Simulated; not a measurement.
**BSe (built on the sites of a database entry of GaS): phonons and vibrational spectra**

Wanted: phonon frequencies of BSe (built on the sites of a database entry of GaS) and what follows from them.

Calculated with an electronic-structure code; DFT PBEsol, scalar-relativistic, plane waves, PAW.

The structure was built from a prototype and need not be the compound's stable phase.

## 1. The starting structure

The structure is trigonal, space group R-3m (No. 166). The conventional cell has a = 3.373 Å, b = 3.373 Å, c = 22.435 Å, α = 90.00°, β = 90.00°, γ = 120.00°. Nearest to B lie 3 Se at 2.19 Å. Se has 3 B at 2.19 Å nearest. Farther neighbours and most contacts between anions are not listed.

## 2. Rough relaxation

A rough relaxation comes first, because large forces or stress need no tight tolerances yet.

Contents of input.yaml:

```yaml
crystal:
  lattice:
    - [1.68658, 0.97375, 7.47832]
    - [-1.68658, 0.97375, 7.47832]
    - [0.0, -1.9475, 7.47832]
  atoms:
    - { symbol: B, position: [0.94917581, 0.94917581, 0.94917581] }
    - { symbol: B, position: [0.05082419, 0.05082419, 0.05082419] }
    - { symbol: Se, position: [0.23805187, 0.23805187, 0.23805187] }
    - { symbol: Se, position: [0.76194813, 0.76194813, 0.76194813] }
kpoints:
  mp_grid: { grid: [9, 9, 9] }
hamiltonian:
  xc: pbesol
scf:
  occupations: { method: gaussian, width: 0.1 }
output:
  forces: true
  stress: true
  eigenvalues: true
relax:
  adjacent_minimum: "off"
  f_tol: 0.05
  max_steps: 80
  cell: { stress_tol: 0.5 }
```

Run with:

```console
$ dft run input.yaml --threads 8 --pin off --max-ram 14336MiB --backend cpu --events-out ev --progress --plain --runs-dir out
```

Numbers of over 12 decimals in the logs are rounded to 6 here.

Output:

```text
The last accepted step is kept in <dir> (removed where the run ends without a failure and the disk answers)
[...]
cell:  # Å, volume = 65.1092 Å³
    - [1.619856, 0.935224, 7.163072]
    - [-1.619856, 0.935224, 7.163072]
    - [0, -1.870448, 7.163072]
  atoms:
    - { symbol: B, position: [0.960956, 0.960956, 0.960956] }
    - { symbol: B, position: [0.039044, 0.039044, 0.039044] }
    - { symbol: Se, position: [0.251441, 0.251441, 0.251441] }
    - { symbol: Se, position: [0.748559, 0.748559, 0.748559] }
[key lines of the parts left out:]
SCF converged after 5 iterations
Free energy (F): -11154.418131 eV
Fermi energy:    9.375826 eV
P = ⅓ Tr σ = 0.1542 GPa (1.542 kbar)
```

The job ended after 6.6 s (8 threads of INTEL XEON PLATINUM 8581C at 2.10GHz (Emerald Rapids), shared host; peak memory 0.58 GiB; 43 s of CPU time).

The steps of the relaxation:

```csv
step,energy less that of the first step (eV),largest force component (eV/Å),pressure (GPa),volume (Å³)
1,0.0000,1.6805,-14.73,73.69
2,-1.5865,1.0993,-7.93,67.03
3,-0.7523,9.3947,12.53,61.82
4,-1.7818,1.1524,-2.46,64.87
5,-1.8210,0.1023,2.36,62.57
6,-1.8320,0.0855,0.03,63.93
7,-1.8366,0.0157,0.19,65.11
8*,-1.8340,0.0163,0.15,65.11
```

Relaxation steps marked * repeat the geometry before them on a plane-wave basis chosen anew for their cell, so energy and pressure can jump there. Relaxation step 3 was tried and not accepted.

The run keeps the 12 symmetry operations that it works with, so distortions that break them were not tested.

```csv
"conventional cell, symmetrised",before,after,change
a (Å),3.373,3.240,-4.0 %
b (Å),3.373,3.240,-4.0 %
c (Å),22.435,21.489,-4.2 %
volume (Å³/atom),18.42,16.28,-11.6 %
```

The atoms that moved most (Å, as changes of fractional coordinates times the final cell):

```csv
atom,dx,dy,dz,length
Se3,0.000,0.000,0.288,0.288
Se4,0.000,0.000,-0.288,0.288
B2,0.000,0.000,-0.253,0.253
B1,0.000,0.000,0.253,0.253
```

The relaxed structure:

```xyz
4
Lattice="1.6199 0.9352 7.1631 -1.6199 0.9352 7.1631 0.0000 -1.8704 7.1631" Properties=species:S:1:pos:R:3 pbc="T T T"
B     0.0000    0.0000   20.6502
B     0.0000    0.0000    0.8390
Se    0.0000    0.0000    5.4033
Se    0.0000    0.0000   16.0859
```

This step gave:

```
pressure           : 0.1542 GPa
gap on the k-mesh  : 1.833 eV
volume per atom    : 16.28 Å³
direct gap on mesh : 2.930 eV
```

In this step the volume went from 18.42 to 16.28 Å³/atom.

## 3. Relaxation

The cell and atoms are relaxed, since residual forces and stress would shift the frequencies.

Contents of input.yaml:

```yaml
crystal:
  lattice:
    - [1.6198557846, 0.9352241733, 7.1630722595]
    - [-1.6198557846, 0.9352241733, 7.1630722595]
    - [0.0, -1.8704483466, 7.1630722595]
  atoms:
    - { symbol: B, position: [0.9609558956, 0.9609558956, 0.9609558956] }
    - { symbol: B, position: [0.0390441044, 0.0390441044, 0.0390441044] }
    - { symbol: Se, position: [0.2514412765, 0.2514412765, 0.2514412765] }
    - { symbol: Se, position: [0.7485587235, 0.7485587235, 0.7485587235] }
kpoints:
  mp_grid: { grid: [9, 9, 9] }
hamiltonian:
  xc: pbesol
scf:
  occupations: { method: gaussian, width: 0.02 }
output:
  forces: true
  stress: true
  eigenvalues: true
  write_density: true
  write_potential: true
  elf: true
  volumetric_format: npy
relax:
  adjacent_minimum: "off"
  f_tol: 0.005
  max_steps: 80
  cell: { stress_tol: 0.05 }
```

Output:

```text
[...]
Crystal: 4 atoms, lattice volume = 65.109 Å³
Basis set: ecut = 420 eV, 1313 PW (Γ), FFT grids on a1−a2, a2, −a2+a3, exchange–correlation on 48×100×48 points (8 copies of the dense FFT grid, shifted against one another)
Bands: 23, of which v1, the nominal top of the filled ones, is band 19 counted from 1 (18 counted from 0)
Symmetry: 12 space group operations
[...]
k-points: 85 of 729
[...]
SCF iter   1: F=—  HF=-11154.425043 eV  |F-HF|=—  |Δ(HF+E_count)|=         —  Δρ=4.94e-3  dr2=2.81e-2  ethr=1.77e-3  ⟨swp⟩=6.1  Hψ=8569  notcnv=0
[...]
SCF iter   6: F=-11154.418131 eV  HF=-11154.418131 eV  |F-HF|=8.58e-8  |Δ(HF+E_count)|=   2.03e-6  Δρ=1.52e-5  dr2=5.35e-8  ethr=2.63e-10  ⟨swp⟩=6.8  Hψ=13606  notcnv=0
SCF 1 converged in 6 iterations: F = -11154.418131 eV  dr2 = 5.35e-8
[...]
relax step   1: F+E_penalty+E_count = -11154.41813105 eV  Δ(F+E_penalty+E_count) = +0.000e0 eV  max|allowed force component| = 1.620e-2 eV/Å  Δτ_max = 0.0000 Å  P = +0.154 GPa  Ω = 65.109 Å³  (6 SCF iters, dr2 threshold 1.00e-7 eV, accepted)
Crystal: 4 atoms, lattice volume = 65.481 Å³
Basis set: ecut = 420 eV, 1327 PW (Γ), FFT grids on a1−a2, a2, −a2+a3, exchange–correlation on 48×100×48 points (8 copies of the dense FFT grid, shifted against one another)
[...]
SCF iter   5: F=-11154.418568 eV  HF=-11154.418568 eV  |F-HF|=1.10e-8  |Δ(HF+E_count)|=   1.30e-7  Δρ=1.07e-5  dr2=4.21e-8  ethr=1.05e-9  ⟨swp⟩=9.6  Hψ=14065  notcnv=0
SCF 2 converged in 5 iterations: F = -11154.418568 eV  dr2 = 4.21e-8
relax step   2: F+E_penalty+E_count = -11154.41856812 eV  Δ(F+E_penalty+E_count) = -4.371e-4 eV  max|allowed force component| = 1.840e-2 eV/Å  Δτ_max = 0.0088 Å  P = +0.099 GPa  Ω = 65.481 Å³  energy of the carried Pulay correction = -1.865e-4 eV  (5 SCF iters, dr2 threshold 4.00e-7 eV, accepted)
Crystal: 4 atoms, lattice volume = 66.237 Å³
Basis set: ecut = 420 eV, 1333 PW (Γ), FFT grids on a1−a2, a2, −a2+a3, exchange–correlation on 48×100×48 points (8 copies of the dense FFT grid, shifted against one another)
[...]
SCF iter   6: F=-11154.418550 eV  HF=-11154.418550 eV  |F-HF|=4.00e-10  |Δ(HF+E_count)|=   4.38e-9  Δρ=2.20e-6  dr2=1.84e-9  ethr=6.95e-11  ⟨swp⟩=5.3  Hψ=12113  notcnv=0
SCF 3 converged in 6 iterations: F = -11154.418550 eV  dr2 = 1.84e-9
relax step   3: F+E_penalty+E_count = -11154.41854975 eV  Δ(F+E_penalty+E_count) = +1.836e-5 eV  max|allowed force component| = 9.669e-3 eV/Å  Δτ_max = 0.0191 Å  P = -0.036 GPa  Ω = 66.237 Å³  energy of the carried Pulay correction = -5.623e-4 eV  (6 SCF iters, dr2 threshold 6.10e-8 eV, accepted)
[...]
relax step   4: F+E_penalty+E_count = -11154.41857795 eV  Δ(F+E_penalty+E_count) = -2.820e-5 eV  max|allowed force component| = 3.004e-3 eV/Å  Δτ_max = 0.0006 Å  P = -0.002 GPa  Ω = 66.237 Å³  energy of the carried Pulay correction = -5.622e-4 eV  (4 SCF iters, dr2 threshold 2.19e-8 eV, accepted)
Basis set: ecut = 420 eV, 1333 PW (Γ), FFT grids on a1−a2, a2, −a2+a3, exchange–correlation on 48×108×48 points (8 copies of the dense FFT grid, shifted against one another)
[...]
SCF iter   7: F=-11154.419325 eV  HF=-11154.419325 eV  |F-HF|=7.28e-12  |Δ(HF+E_count)|=   1.40e-9  Δρ=5.91e-8  dr2=6.17e-12  ethr=1.00e-12  ⟨swp⟩=6.1  Hψ=8443  notcnv=0
SCF 5 converged in 7 iterations: F = -11154.419325 eV  dr2 = 6.17e-12
relax step   5: F+E_penalty+E_count = -11154.41932490 eV  Δ(F+E_penalty+E_count) = -7.470e-4 eV  max|allowed force component| = 3.078e-3 eV/Å  Δτ_max = 0.0000 Å  P = +0.010 GPa  Ω = 66.237 Å³  stress off target by 3.47e-2 GPa  SCF on the basis re-selected at this cell (its energy is not comparable with the rows above)  (7 SCF iters)
basis re-selected at this cell: Δ(F+E_penalty+E_count) = -7.470e-4 eV, ΔP = +0.013 GPa vs the last step (what re-selecting the basis moved, of the pressure what is left beyond the Pulay correction that the steps carried, after the strain that the cell walked since its last selection, with what the two solves' SCF thresholds leave and, on support functions, any second-order correction that the steps lacked; it is no measure of the basis error at this ecutwfc). The dense FFT grid was sized anew with the basis: this SCF ran on 24×54×24 points, the steps before it on 24×50×24, so part of this shift can come from that change (see relax.cell in the input reference). [rest of the remark cut]
SCF converged after 7 iterations
Free energy (F): -11154.419325 eV
[...]
Internal energy: -11154.419325 eV  (E = F + TS)
E sigma→0 (E₀):  -11154.419325 eV
Fermi energy:    9.110702 eV
[...]
--- Forces (eV/Å), atoms counted from 1 ---
  atom   1  B     -0.00000000    -0.00000000    -0.00307810
  atom   2  B      0.00000000     0.00000000     0.00307810
  atom   3  Se     0.00000000     0.00000000     0.00192357
  atom   4  Se    -0.00000000    -0.00000000    -0.00192357
  max |Σ_I F_I| component: 9.25e-18 eV/Å
--- Stress (GPa, compression-positive) ---
       -0.001784       0.000000       0.000000
        0.000000      -0.001784       0.000000
        0.000000       0.000000       0.034696
  P = ⅓ Tr σ = 0.0104 GPa (0.104 kbar)
--- Band table (eV; the first three rows and the last of 85) ---
  k-point 0: bands = [... 15 lower, 6.5775, 6.7996, 7.3163, 7.3163, 11.4408, 11.4408, 11.7052, 11.7149]
  k-point 1: bands = [... 15 lower, 6.0199, 6.1421, 6.9384, 6.9977, 10.9105, 11.8805, 12.1967, 12.9025]
  k-point 2: bands = [... 15 lower, 5.2977, 5.3476, 6.3033, 6.8428, 10.3843, 11.5151, 12.6880, 13.4909]
  k-point 84: bands = [... 15 lower, 6.0104, 6.1245, 7.0264, 8.0168, 11.1045, 11.8522, 12.1765, 12.9285]
--- Relaxed structure (4 steps of the walk, 4 accepted, 1 SCFs on fresh bases) ---
[...]
cell:  # Å, volume = 66.2369 Å³
    - [1.619286, 0.934895, 7.292258]
    - [-1.619286, 0.934895, 7.292258]
    - [0, -1.869791, 7.292258]
  atoms:
    - { symbol: B, position: [0.961606, 0.961606, 0.961606] }
    - { symbol: B, position: [0.038394, 0.038394, 0.038394] }
    - { symbol: Se, position: [0.252746, 0.252746, 0.252746] }
    - { symbol: Se, position: [0.747254, 0.747254, 0.747254] }
```

Wall time 3.8 s (8 threads); peak memory 0.58 GiB; 24 s of CPU time.

Relaxation path:

```csv
step,energy less that of the first step (eV),largest force component (eV/Å),pressure (GPa),volume (Å³)
1,0.0000,0.0162,0.15,65.11
2,-0.0004,0.0184,0.10,65.48
3,-0.0004,0.0097,-0.04,66.24
4,-0.0004,0.0030,0.00,66.24
5*,-0.0012,0.0031,0.01,66.24
```

Relaxation steps marked * repeat the geometry before them on a plane-wave basis chosen anew for their cell, so energy and pressure can jump there.

The run keeps the 12 symmetry operations that it works with, so distortions that break them were not tested.

```csv
"conventional cell, symmetrised",before,after,change
a (Å),3.240,3.239,-0.0 %
b (Å),3.240,3.239,-0.0 %
c (Å),21.489,21.877,+1.8 %
volume (Å³/atom),16.28,16.56,+1.7 %
```

The atoms that moved most (Å, as changes of fractional coordinates times the final cell):

```csv
atom,dx,dy,dz,length
Se4,0.000,0.000,-0.029,0.029
Se3,0.000,0.000,0.029,0.029
B1,0.000,0.000,0.014,0.014
B2,0.000,0.000,-0.014,0.014
```

Final coordinates:

```cif
data_structure
_symmetry_space_group_name_H-M 'P 1'
_symmetry_Int_Tables_number 1
_cell_length_a 7.5282
_cell_length_b 7.5282
_cell_length_c 7.5282
_cell_angle_alpha 24.842
_cell_angle_beta 24.842
_cell_angle_gamma 24.842
_cell_volume 66.24
loop_
_atom_site_label
_atom_site_type_symbol
_atom_site_fract_x
_atom_site_fract_y
_atom_site_fract_z
_atom_site_occupancy
B1 B 0.96161 0.96161 0.96161 1
B2 B 0.03839 0.03839 0.03839 1
Se3 Se 0.25275 0.25275 0.25275 1
Se4 Se 0.74725 0.74725 0.74725 1
```

Numbers from this step:

| Property | Result |
| --- | --- |
| pressure | 0.01038 GPa |
| gap on the k-mesh | 1.955 eV |
| volume per atom | 16.56 Å³ |
| direct gap on mesh | 2.975 eV |

ELF in the ac plane of the conventional cell at fractional y = 0.000, with atoms of B and Se within 0.2 Å of it. It is the smooth field of the valence electrons, not physical close to the nuclei.

Ten even steps from '0' (0.01) to '9' (0.82), each cell a mean:
```
55675432346765
34678777788753
11235788875311
00001233321000
98764100025789
67998521368987
56788754578875
33334444443333
00023567653100
00246899986310
00135788865210
00001222221000
00012344331000
00136788875210
00146899986310
00013456542100
44444444444444
45788754578865
88998421268998
77642100013567
00002344431000
12346788875422
23678776778753
77775321236777
```
Columns run along a (3.2 Å), rows up along c (21.9 Å), edges of the conventional cell, whose origin can differ from the input's. Atoms in or near the plane, at fractional coordinates: B at (0.00, 0.96), B at (0.00, 0.04), Se at (0.00, 0.25), Se at (0.00, 0.75).

Electrostatic potential energy in the ac plane of the conventional cell at fractional y = 0.000, with atoms of B and Se within 0.2 Å of it. With pseudopotentials it is smooth inside the atoms' cores, unlike the true potential.

Ten even steps from '0' (-15 eV) to '9' (13 eV), each cell a mean:
```
00258889887410
22467654567532
99988766778999
99999999999999
88999999999988
33225889874223
32225777774223
88888888888888
99998877888999
99887644567889
99988776778999
99999999999999
99999999999999
99987665678899
99887655567899
99999888889999
67788888888876
43114788763123
33346899985333
99999999999999
99999999999999
88887655678888
01257665666421
11368999988521
```
Columns run along a (3.2 Å; values clipped at the 3rd and 97th percentile), rows up along c (21.9 Å), edges of the conventional cell, whose origin can differ from the input's. Atoms in or near the plane, at fractional coordinates: B at (0.00, 0.96), B at (0.00, 0.04), Se at (0.00, 0.25), Se at (0.00, 0.75).

Valence density in the ac plane of the conventional cell at fractional y = 0.000, with atoms of B and Se within 0.2 Å of it. It is the smooth field of the valence electrons, not physical close to the nuclei.

Ten steps, logarithmic in the rise over the least value, from '_' (0 e/Å³) to '@' (20 e/Å³), each cell a mean:
```
----::::............::::----
::::::::::::::::::::::::::::
______......::::........____
____________________________
......________________......
@@%%++--::....__....::==**%%
@@%%++--::::......::--==**%%
............................
________....::::::....______
____....::::------::....____
________....::::::....______
____________________________
____________________________
______....::::::::::....____
______..::::------::....____
________..............______
::........................::
@@%%**==::::......::--==##@@
%%##++--::..______..::--++##
....______________________..
____________________________
__........::::::::..........
::::::::::::::::::::::::::::
------::....____......::----
```
Columns run along a (3.2 Å), rows up along c (21.9 Å), edges of the conventional cell, whose origin can differ from the input's. Atoms in or near the plane, at fractional coordinates: B at (0.00, 0.96), B at (0.00, 0.04), Se at (0.00, 0.25), Se at (0.00, 0.75).

In this step the volume went from 16.28 to 16.56 Å³/atom.

## 4. Relaxing to small forces for the phonons

Phonons need a cell at rest on their own settings, so the relaxation is repeated with tight tolerances on forces and stress on the k mesh and occupations of the first response run.

Contents of input.yaml:

```yaml
crystal:
  lattice:
    - [1.6192863334, 0.9348954005, 7.2922583645]
    - [-1.6192863334, 0.9348954005, 7.2922583645]
    - [0.0, -1.869790801, 7.2922583645]
  atoms:
    - { symbol: B, position: [0.9616058022, 0.9616058022, 0.9616058022] }
    - { symbol: B, position: [0.0383941978, 0.0383941978, 0.0383941978] }
    - { symbol: Se, position: [0.2527460348, 0.2527460348, 0.2527460348] }
    - { symbol: Se, position: [0.7472539652, 0.7472539652, 0.7472539652] }
kpoints:
  mp_grid: { grid: [9, 9, 9] }
hamiltonian:
  xc: pbesol
scf:
  occupations: { method: fixed }
output:
  forces: true
  stress: true
  eigenvalues: true
relax:
  adjacent_minimum: "off"
  f_tol: 0.001
  max_steps: 60
  cell: { stress_tol: 0.01 }
```

Output:

```text
[...]
Crystal: 4 atoms, lattice volume = 66.237 Å³
Basis set: ecut = 420 eV, 1333 PW (Γ), FFT grids on a1−a3, a2−a3, a3, exchange–correlation on 48×48×108 points (8 copies of the dense FFT grid, shifted against one another)
Bands: 23, of which v1, the nominal top of the filled ones, is band 19 counted from 1 (18 counted from 0)
Symmetry: 12 space group operations
[...]
--- Relaxed structure (5 steps of the walk, 5 accepted, 2 SCFs on fresh bases) ---
[...]
cell:  # Å, volume = 66.4580 Å³
    - [1.619237, 0.934867, 7.317053]
    - [-1.619237, 0.934867, 7.317053]
    - [0, -1.869733, 7.317053]
  atoms:
    - { symbol: B, position: [0.961731, 0.961731, 0.961731] }
    - { symbol: B, position: [0.038269, 0.038269, 0.038269] }
    - { symbol: Se, position: [0.253015, 0.253015, 0.253015] }
    - { symbol: Se, position: [0.746985, 0.746985, 0.746985] }
[key lines of the parts left out:]
SCF converged after 7 iterations
Free energy (F): -11154.419345 eV
Fermi energy:    8.072985 eV
P = ⅓ Tr σ = 0.0000 GPa (0.000 kbar)
```

The job ended after 4.6 s (8 threads; peak memory 0.58 GiB).

The steps of the relaxation:

```csv
step,energy less that of the first step (eV),largest force component (eV/Å),pressure (GPa),volume (Å³)
1,0.0000,0.0031,0.01,66.24
2,0.0000,0.0021,0.00,66.30
3,0.0001,0.0015,0.00,66.37
4,0.0001,0.0006,0.00,66.39
5*,0.0000,0.0005,0.00,66.39
6,0.0000,0.0004,0.00,66.46
7*,0.0000,0.0004,0.00,66.46
```

Relaxation steps marked * repeat the geometry before them on a plane-wave basis chosen anew for their cell, so energy and pressure can jump there.

The run keeps the 12 symmetry operations that it works with, so distortions that break them were not tested.

```csv
"conventional cell, symmetrised",before,after,change
a (Å),3.239,3.238,-0.0 %
b (Å),3.239,3.238,-0.0 %
c (Å),21.877,21.951,+0.3 %
volume (Å³/atom),16.56,16.61,+0.3 %
```

The relaxed structure:

```cif
data_structure
_symmetry_space_group_name_H-M 'P 1'
_symmetry_Int_Tables_number 1
_cell_length_a 7.5522
_cell_length_b 7.5522
_cell_length_c 7.5522
_cell_angle_alpha 24.761
_cell_angle_beta 24.761
_cell_angle_gamma 24.761
_cell_volume 66.46
loop_
_atom_site_label
_atom_site_type_symbol
_atom_site_fract_x
_atom_site_fract_y
_atom_site_fract_z
_atom_site_occupancy
B1 B 0.96173 0.96173 0.96173 1
B2 B 0.03827 0.03827 0.03827 1
Se3 Se 0.25301 0.25301 0.25301 1
Se4 Se 0.74699 0.74699 0.74699 1
```

This step gave:

* pressure: 4.08e-5 GPa
* gap on the k-mesh: 1.976 eV
* volume per atom: 16.61 Å³
* direct gap on mesh: 2.982 eV

The largest force component left is 0.37 meV/Å and the pressure is 0.000 GPa, within the tolerances set. The cell now holds 16.61 Å³/atom.

(Continued in part 2 of 3.)

[Logs are printed without paths, hosts, clocks, repeated set-up lines and the standing remarks that a program may print on its own settings, such as how far it seeks lower states.]

[Hosts, paths, dates, database ids (printed as entryN), source tags and the programs' standing remarks are cut or masked in the printed files.]
